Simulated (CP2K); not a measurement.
**Core excitations of thioacetone**

Where do the core excitations of thioacetone lie (S L₂,₃ edge), and which settings decide that?

Calculated with CP2K 2026.2; linear-response TDDFT with core-valence separation, all-electron GAPW.

## (1) The structure

Bond lengths: C1–C2 1.507 Å, C2–C3 1.507 Å, C2–S4 1.677 Å, C1–H5 1.094 Å, C1–H6 1.094 Å, C1–H7 1.094 Å, C3–H8 1.094 Å, C3–H9 1.094 Å, C3–H10 1.094 Å. Angles: C1–C2–C3 117.6°, C1–C2–S4 121.2°, C3–C2–S4 121.2°, C2–C1–H5 109.1°, C2–C1–H6 109.1°, C2–C1–H7 112.5°, H5–C1–H6 108.6°, H5–C1–H7 108.7°, H6–C1–H7 108.7°, C2–C3–H8 112.5°, C2–C3–H9 109.1°, C2–C3–H10 109.1°, H8–C3–H9 108.7°, H8–C3–H10 108.7°.

## (2) Relaxing the start structure

The start structure is a rough guess, built from the bonding pattern.

run.inp reads:

```
&GLOBAL
  PROJECT mol
  RUN_TYPE GEO_OPT
  PRINT_LEVEL LOW
  PREFERRED_DIAG_LIBRARY SCALAPACK
&END GLOBAL
&MOTION
  &GEO_OPT
    OPTIMIZER BFGS
    MAX_ITER 60
    MAX_FORCE 6.0E-4
    MAX_DR 6.0E-3
    RMS_DR 3.0E-3
  &END GEO_OPT
&END MOTION
&FORCE_EVAL
  &DFT
    BASIS_SET_FILE_NAME BASIS_MOLOPT_UZH
    POTENTIAL_FILE_NAME POTENTIAL_UZH
    CHARGE 0
    &MGRID
      CUTOFF 320
      REL_CUTOFF 40
    &END MGRID
    &SCF
      EPS_SCF 1.0E-6
      MAX_SCF 60
    &END SCF
    &XC
      &XC_FUNCTIONAL PBE
      &END XC_FUNCTIONAL
    &END XC
  &END DFT
  &SUBSYS
    &CELL
      ABC 12 12 12
      PERIODIC XYZ
    &END CELL
    &TOPOLOGY
      &CENTER_COORDINATES
      &END CENTER_COORDINATES
    &END TOPOLOGY
    &COORD
      C    -1.267500   -0.167200    0.261200
      C    -0.050600    0.343300   -0.467500
      C     1.301900   -0.066500    0.057200
      S    -0.196200    1.331800   -1.813900
      H    -1.230700    0.172700    1.300600
      H    -1.257800   -1.261400    0.250600
      H    -2.201700    0.180000   -0.188900
      H     2.123700    0.349500   -0.532300
      H     1.403000    0.275900    1.091600
      H     1.375800   -1.158200    0.041500
    &END COORD
    &KIND C
      BASIS_SET TZV2P-MOLOPT-PBE-GTH-q4
      POTENTIAL GTH-PBE-q4
    &END KIND
    &KIND S
      BASIS_SET TZV2P-MOLOPT-PBE-GTH-q6
      POTENTIAL GTH-PBE-q6
    &END KIND
    &KIND H
      BASIS_SET TZV2P-MOLOPT-PBE-GTH-q1
      POTENTIAL GTH-PBE-q1
    &END KIND
  &END SUBSYS
&END FORCE_EVAL
```

Run with:

```console
$ OMP_NUM_THREADS=2 cp2k.psmp -i run.inp -o run.out
```

Numbers of over 12 decimals in the logs are rounded to 6 here.

What it wrote:

```text
 [... set-up and first SCF ...]
    15 DIIS/Diag.  0.34E-06    1.9     0.00000067       -30.8220839400 -9.46E-12
  *** SCF run converged in    15 steps ***
  Electronic density on regular grids:        -24.0000000001       -0.0000000001
  Core density on regular grids:               23.9999999980       -0.0000000020
  Total charge density on r-space grids:       -0.0000000021
  Total charge density g-space grids:          -0.0000000021
  Overlap energy of the core charge distribution:               1.79342e-06
[...]
Total charge density on r-space grids:       -0.0000000021
  Total charge density g-space grids:          -0.0000000021
  Overlap energy of the core charge distribution:               1.60239e-06
  Self energy of the core charge distribution:                -72.605904
  Core Hamiltonian energy:                                     20.805766
  Hartree energy:                                              30.554261
  Exchange-correlation energy:                                 -9.578054
  Total energy:                                               -30.823929
 ENERGY| Total FORCE_EVAL ( QS ) energy [hartree]            -30.823929
```

Wall time 2 min (2 threads of Intel Xeon Platinum 8259CL at 2.50GHz (Skylake/Cascade Lake), shared host); peak memory 0.98 GiB; 3.4 min of CPU time.

The optimisation converged. Bond lengths (Å): C1–C2 1.503, C2–C3 1.504, C2–S4 1.635, C–H 1.094 to 1.103.

## (3) S L₂,₃ edge, PBEh(45%), aug-cc-pVDZ

One atom of each bonding pattern is excited: S4 (bonded to C).

run.inp reads:

```
&GLOBAL
  PROJECT mol
  RUN_TYPE ENERGY
  PRINT_LEVEL LOW
  PREFERRED_DIAG_LIBRARY SCALAPACK
&END GLOBAL
&FORCE_EVAL
  &DFT
    BASIS_SET_FILE_NAME EMSL_BASIS_SETS
    POTENTIAL_FILE_NAME POTENTIAL
    AUTO_BASIS RI_XAS MEDIUM
    CHARGE 0
    &MGRID
      CUTOFF 300
      REL_CUTOFF 50
      NGRIDS 5
    &END MGRID
    &QS
      METHOD GAPW
    &END QS
    &POISSON
      PERIODIC NONE
      PSOLVER WAVELET
    &END POISSON
    &SCF
      SCF_GUESS ATOMIC
      EPS_SCF 1.0E-07
      MAX_SCF 60
    &END SCF
    &RELATIVISTIC
      METHOD ZORA
      ZORA_TYPE MP
      TRANSFORMATION ATOM
    &END RELATIVISTIC
    &XC
      &XC_FUNCTIONAL
        &HYB_GGA_XC_PBEH
          _BETA 0.45
        &END HYB_GGA_XC_PBEH
      &END XC_FUNCTIONAL
      &HF
        FRACTION 0.45
        &MEMORY
          MAX_MEMORY 3600
        &END MEMORY
      &END HF
    &END XC
    &XAS_TDP
      &DONOR_STATES
        DEFINE_EXCITED BY_INDEX
        ATOM_LIST 4
        STATE_TYPES 2p
        N_SEARCH 8
        LOCALIZE
      &END DONOR_STATES
      TAMM_DANCOFF T
      N_EXCITED 16
      EXCITATIONS RCS_SINGLET
      EXCITATIONS RCS_TRIPLET
      SOC
      GRID S 150 200
      &KERNEL
        RI_REGION 3
        &XC_FUNCTIONAL
          &HYB_GGA_XC_PBEH
            _BETA 0.45
          &END HYB_GGA_XC_PBEH
        &END XC_FUNCTIONAL
        &EXACT_EXCHANGE
          FRACTION 0.45
        &END EXACT_EXCHANGE
      &END KERNEL
    &END XAS_TDP
    &LOCALIZE
    &END LOCALIZE
  &END DFT
  &SUBSYS
    &CELL
      ABC 13 13 13
      PERIODIC NONE
    &END CELL
    &TOPOLOGY
      &CENTER_COORDINATES
      &END CENTER_COORDINATES
    &END TOPOLOGY
    &COORD
      C    -1.251242   -0.161725    0.251518
      C    -0.053561    0.361066   -0.491656
      C     1.283847   -0.061340    0.051072
      S    -0.195204    1.325758   -1.804119
      H    -1.214581    0.157745    1.306377
      H    -1.241650   -1.264142    0.266078
      H    -2.184815    0.187145   -0.199770
      H     2.104736    0.356030   -0.539694
      H     1.389474    0.260571    1.100395
      H     1.362997   -1.161108    0.059799
    &END COORD
    &KIND C
      BASIS_SET aug-cc-pVDZ
      POTENTIAL ALL
    &END KIND
    &KIND S
      BASIS_SET aug-cc-pVDZ
      POTENTIAL ALL
    &END KIND
    &KIND H
      BASIS_SET aug-cc-pVDZ
      POTENTIAL ALL
    &END KIND
  &END SUBSYS
&END FORCE_EVAL
```

What it wrote:

```text
[banner, memory and clock lines left out]
 [... set-up lines ...]
 [... banner ...]
 TOTAL NUMBERS AND MAXIMUM NUMBERS
  Total number of            - Atomic kinds:                                   3
                             - Atoms:                                         10
                             - Shell sets:                                    62
                             - Shells:                                        68
                             - Primitive Cartesian functions:                117
                             - Cartesian basis functions:                    158
                             - Spherical basis functions:                    150
  Maximum angular momentum of the orbital basis functions:                     2
 SCF PARAMETERS         Density guess:                                    ATOMIC
                        max_scf:                                              60
                        max_scf_history:                                       0
                        max_diis:                                              4
                        eps_scf:                                        1.00E-07
                        eps_scf_history:                                0.00E+00
                        eps_diis:                                       1.00E-01
                        eps_eigval:                                     1.00E-05
                        level_shift [a.u.]:                             0.000000
                        Mixing method:                           DIRECT_P_MIXING
                        No outer SCF
 Extrapolation method: initial_guess
 Number of electrons:                                                         40
 Number of occupied orbitals:                                                 20
 Number of molecular orbitals:                                                20
 Number of orbital functions:                                                150
 Number of independent orbital functions:                                    150
 SCF WAVEFUNCTION OPTIMIZATION
  Step     Update method      Time    Convergence         Total energy    Change
     1 P_Mix/Diag. 0.40E+00   15.0     0.81904645      -518.3443074152 -5.18E+02
     2 P_Mix/Diag. 0.40E+00    4.3     0.53658144      -517.8526544106  4.92E-01
     3 P_Mix/Diag. 0.40E+00    4.0     0.33583868      -517.6471579631  2.05E-01
     4 P_Mix/Diag. 0.40E+00    4.2     0.20370336      -517.5585514549  8.86E-02
     5 P_Mix/Diag. 0.40E+00    4.2     0.12105827      -517.5183046016  4.02E-02
     6 P_Mix/Diag. 0.40E+00    4.4     0.07069536      -517.4989455373  1.94E-02
     7 DIIS/Diag.  0.21E-02    4.2     0.04113432      -517.4891112219  9.83E-03
     8 DIIS/Diag.  0.40E-03    4.2     0.00162226      -517.4770389596  1.21E-02
     9 DIIS/Diag.  0.73E-03    4.1     0.00337571      -517.4770376609  1.30E-06
    10 DIIS/Diag.  0.62E-04    4.0     0.00020883      -517.4770394888 -1.83E-06
    11 DIIS/Diag.  0.32E-04    3.9     0.00008132      -517.4770394949 -6.12E-09
    12 DIIS/Diag.  0.69E-05    4.0     0.00001038      -517.4770394980 -3.08E-09
    13 DIIS/Diag.  0.49E-05    4.0     0.00000265      -517.4770394980 -6.42E-11
    14 DIIS/Diag.  0.25E-05    4.0     0.00000162      -517.4770394980 -1.59E-11
    15 DIIS/Diag.  0.39E-06    4.0     0.00000090      -517.4770394980 -3.64E-12
    16 DIIS/Diag.  0.87E-07    4.0     0.00000008      -517.4770394980 -4.55E-13
  *** SCF run converged in    16 steps ***
  Electronic density on regular grids:        -27.4469974649       12.5530025351
  Core density on regular grids:               40.0000000000       -0.0000000000
  Hard and soft densities (Lebedev):         -156.7733189400     -144.2203165768
  Total Rho_soft + Rho1_hard - Rho1_soft      -39.9999998281
  Total charge density (r-space):               0.0000001719
  Total Rho_soft + Rho0_soft (g-space):         0.0000002971
  Overlap energy of the core charge distribution:               4.79215e-06
  Self energy of the core charge distribution:               -267.744576
  Core Hamiltonian energy:                                   -249.101580
  Hartree energy:                                              84.704740
  Exchange-correlation energy:                                 -7.452788
  Hartree-Fock Exchange energy:                               -19.195944
  GAPW| Exc from hard and soft atomic rho1:                   -17.273513
  GAPW| local Eh = 1 center integrals:                        -41.413384
  Total energy:                                              -517.477039
  !===========================================================================!
  !                              XAS TDP                                      !
  !    Starting TDDFPT driven X-rays absorption spectroscopy calculations     !
  !===========================================================================!
  # Create and initialize the XAS_TDP environment
 LOCALIZE| The spread relative to a set of orbitals is computed
 LOCALIZE| Orbitals to be localized: Those with index between          1 and        8
 LOCALIZE| Spread defined by the Berry phase operator
 LOCALIZE| Optimal unitary transformation generated by Jacobi algorithm
  XAS_TDP| Reference calculation: Restricted Closed-Shell Kohn-Sham
  XAS_TDP| Tamm-Dancoff Approximation (TDA): On
  XAS_TDP| Transition Dipole Representation: VELOCITY
  XAS_TDP| EPS_PGF_XAS: 1.0E-05 (= EPS_PGF_ORB)
  XAS_TDP| EPS_FILTER: 1.0E-10
  XAS_TDP| Radial Grid(s) Info: Kind,  na,  nr
                                   S, 150, 200
  XAS_TDP| RI Region's Radius:  3.00 Ang
  XAS_TDP| XC Kernel Functional(s) used for the kernel:
 [... set-up lines ...]
  XAS_TDP| Exact Exchange Kernel: Yes
  EXACT_EXCHANGE| Scale: 0.450
  EXACT_EXCHANGE| Potential : Coulomb
  EXACT_EXCHANGE| EPS_SCREENING: 1.0E-08
  XAS_TDP| Overlap matrix occupation:  1.00
  # Localizing core orbitals for better identification
    Spread Functional     sum_in -w_i ln(|z_in|^2)    sum_in w_i(1-|z_in|^2)
                          sum_in w_i(1-|z_in|^2)/n
    Initial Spread (Berry) :                13.6478715344       11.4667167504
                                             1.4333395938
    Localization by iterative Jacobi rotation
    Localization  for spin   1 converged in   5585 iterations
    Spread Functional     sum_in -w_i ln(|z_in|^2)    sum_in w_i(1-|z_in|^2)
                          sum_in w_i(1-|z_in|^2)/n
    Total Spread (Berry) :                   1.1024164786        1.1003684835
                                             0.1375460604
  # Diagonalize localized MOs wrt the KS matrix in the subspace of each excited
    atom for better donor state identification.
  # Assign the relevant subset of the    8  lowest energy MOs to excited atoms
                    Associated    Associated        Distance to   MO spread (Ang^2)
  Spin  MO index    atom index     atom kind    MO center (Ang)   -w_i ln(|z_ij|^2)
     1         1             4             S          1.098E-06           3.550E-03
     1         5             4             S          1.551E-03           7.626E-02
     1         6             4             S          1.364E-03           6.827E-02
     1         7             4             S          5.239E-05           6.816E-02
     1         8             4             S          4.032E-05           6.807E-02
  # Integrating the xc kernel on the atomic grids ...
      Excited atom, natoms in RI_REGION:
                 4                    6
  # Computing the RI 3-center Coulomb integrals ...
  # Computing the RI 3-center Exchange integrals for batch    1(/   1) of 1 atoms of kind: S
  # Start of calculations for donor state of type 2p for atom   4 of kind S
    The following localized MO(s) have been associated with the donor state(s)
    based on the overlap with the components of a minimal STO basis:
                                             Spin   MO index     overlap(sum)
                                                1          6          1.46992
                                                1          7          1.39739
                                                1          8          1.11099
    The next best overlap for spin 1 is 0.00645 for MO with index    5
    Mulliken population analysis retricted to the associated MO(s) yields:
                                                  Spin  MO index     charge
                                                     1         6      1.002
                                                     1         7      1.000
                                                     1         8      1.000
    Calculations done:
    First singlet XAS excitation energy (eV):                160.910934
    First triplet XAS excitation energy (eV):                160.756795
    First SOC XAS excitation energy (eV):                    160.388401
  !===========================================================================!
  !     End of TDDFPT driven X-rays absorption spectroscopy calculations      !
  !===========================================================================!
 ENERGY| Total FORCE_EVAL ( QS ) energy [hartree]           -517.477039
```

The job ended after 89 s (2 threads; peak memory 1.5 GiB; 2.5 min of CPU time).

150 basis functions. The leading line of an atom is its first one with 35 % of the strongest within 2.5 eV of its lowest line over the strength cut. The first lines with a strength over 0.0003, states within 0.01 eV together:

```csv
atom,energy (eV),states,"strength, one atom"
S4 (bonded to C),160.57,1,0.0004
,161.65,1,0.0004
,161.98,1,0.0004
,164.87,1,0.0015
,164.94,4,0.0034
,164.97,1,0.0004
,165.00,1,0.0028
```

Broadened with Gaussians of full width 0.5 eV, alike atoms added (oscillator strength per eV; rows of zeros left out):

```csv
E (eV),sum
160.50,0.001
160.75,0.001
161.50,0.001
161.75,0.001
162.00,0.001
164.50,0.002
164.75,0.010
165.00,0.017
165.25,0.009
165.50,0.002
165.75,0.005
166.00,0.013
166.25,0.011
166.50,0.004
166.75,0.002
167.00,0.003
167.25,0.003
167.50,0.003
167.75,0.005
168.00,0.007
168.25,0.006
168.50,0.005
168.75,0.003
169.00,0.004
169.25,0.004
169.50,0.002
```

## (4) GW2X correction, S L₂,₃ edge

Changed: GW2X switched on. The orbitals of the earlier run with this functional and basis are copied in, so most of the SCF is skipped.

run.inp, as its differences from that of step 3:

```diff
@@ -25,3 +25,3 @@
     &SCF
-      SCF_GUESS ATOMIC
+      SCF_GUESS RESTART
       EPS_SCF 1.0E-07
@@ -72,2 +72,4 @@
       &END KERNEL
+      &GW2X
+      &END GW2X
     &END XAS_TDP
```

What it wrote:

```text
 [... SCF ...]
 Total energy:                                              -517.477039
 [...]
  # Start of calculations for donor state of type 2p for atom   4 of kind S
    The following localized MO(s) have been associated with the donor state(s)
    based on the overlap with the components of a minimal STO basis:
                                             Spin   MO index     overlap(sum)
                                                1          6          1.46992
                                                1          7          1.39739
                                                1          8          1.11099
    The next best overlap for spin 1 is 0.00645 for MO with index    5
    Mulliken population analysis retricted to the associated MO(s) yields:
                                                  Spin  MO index     charge
                                                     1         6      1.002
                                                     1         7      1.000
                                                     1         8      1.000
    - GW2X correction for donor MO with spin  1 and MO index    6:
                             iteration                convergence (eV)
                                     1                        8.809775
                                     2                        1.223874
                                     3                        0.009912
      Final GW2X shift for this donor MO (eV):   3.200562
    - GW2X correction for donor MO with spin  1 and MO index    7:
                             iteration                convergence (eV)
                                     1                        8.825653
[...]
Final GW2X shift for this donor MO (eV):   3.143448
    - GW2X correction for donor MO with spin  1 and MO index    8:
                             iteration                convergence (eV)
[...]
3                        0.010479
                                     4                        0.000001
      Final GW2X shift for this donor MO (eV):   3.242028
    Calculations done:
    First singlet XAS excitation energy (eV):                164.152963
    First triplet XAS excitation energy (eV):                163.900319
    First SOC XAS excitation energy (eV):                    163.566475
    Ionization potentials for XPS (GW2X + SOC):              171.027525
                                                             169.876613
                                                             169.838569
  !===========================================================================!
  !     End of TDDFPT driven X-rays absorption spectroscopy calculations      !
  !===========================================================================!
 ENERGY| Total FORCE_EVAL ( QS ) energy [hartree]           -516.212449
```

Run time: 32 s. Hardware: 2 threads; peak memory 1.5 GiB; 51 s of CPU time.

The closing ENERGY line (-516.212 Ha) differs from the SCF total energy (-517.477 Ha); it is printed after the GW2X step and isn't used here.

The lowest line over the strength cut lies at 163.76 eV, against 160.57 eV (PBEh(45%), aug-cc-pVDZ).

Core ionisation energies at this level: S4 169.84/169.88/171.03 eV; the 2p½ level lies 1.17 eV above the 2p3/2 pair.

## (5) Another functional, S L₂,₃ edge

Changed: functional from PBEh(45%) to PBE0.

run.inp, as its differences from that of step 3:

```diff
@@ -37,3 +37,2 @@
         &HYB_GGA_XC_PBEH
-          _BETA 0.45
         &END HYB_GGA_XC_PBEH
@@ -41,3 +40,3 @@
       &HF
-        FRACTION 0.45
+        FRACTION 0.25
         &MEMORY
@@ -65,3 +64,2 @@
           &HYB_GGA_XC_PBEH
-            _BETA 0.45
           &END HYB_GGA_XC_PBEH
@@ -69,3 +67,3 @@
         &EXACT_EXCHANGE
-          FRACTION 0.45
+          FRACTION 0.25
         &END EXACT_EXCHANGE
```

What it wrote:

```text
 [... SCF ...]
 Total energy:                                              -517.432401
 [...]
  # Start of calculations for donor state of type 2p for atom   4 of kind S
    The following localized MO(s) have been associated with the donor state(s)
    based on the overlap with the components of a minimal STO basis:
                                             Spin   MO index     overlap(sum)
                                                1          6          1.43693
[...]
1         8      1.000
    Calculations done:
    First singlet XAS excitation energy (eV):                157.013948
    First triplet XAS excitation energy (eV):                156.906548
    First SOC XAS excitation energy (eV):                    156.551147
  !===========================================================================!
  !     End of TDDFPT driven X-rays absorption spectroscopy calculations      !
  !===========================================================================!
 ENERGY| Total FORCE_EVAL ( QS ) energy [hartree]           -517.432401
```

It took 87 s on 2 threads; peak memory 1.5 GiB; 2.4 min of CPU time.

The lowest line over the strength cut lies at 156.73 eV, against 160.57 eV (PBEh(45%), aug-cc-pVDZ).

[end of part 1 of 2]

[Banner, clock and machine lines of the logs are left out without a mark of their own.]

[Logs are printed without paths, hosts, clocks, repeated set-up lines and the standing remarks that a program may print on its own settings, such as how far it seeks lower states.]

[Hosts, paths, dates, database ids (printed as entryN), source tags and the programs' standing remarks are cut or masked in the printed files.]
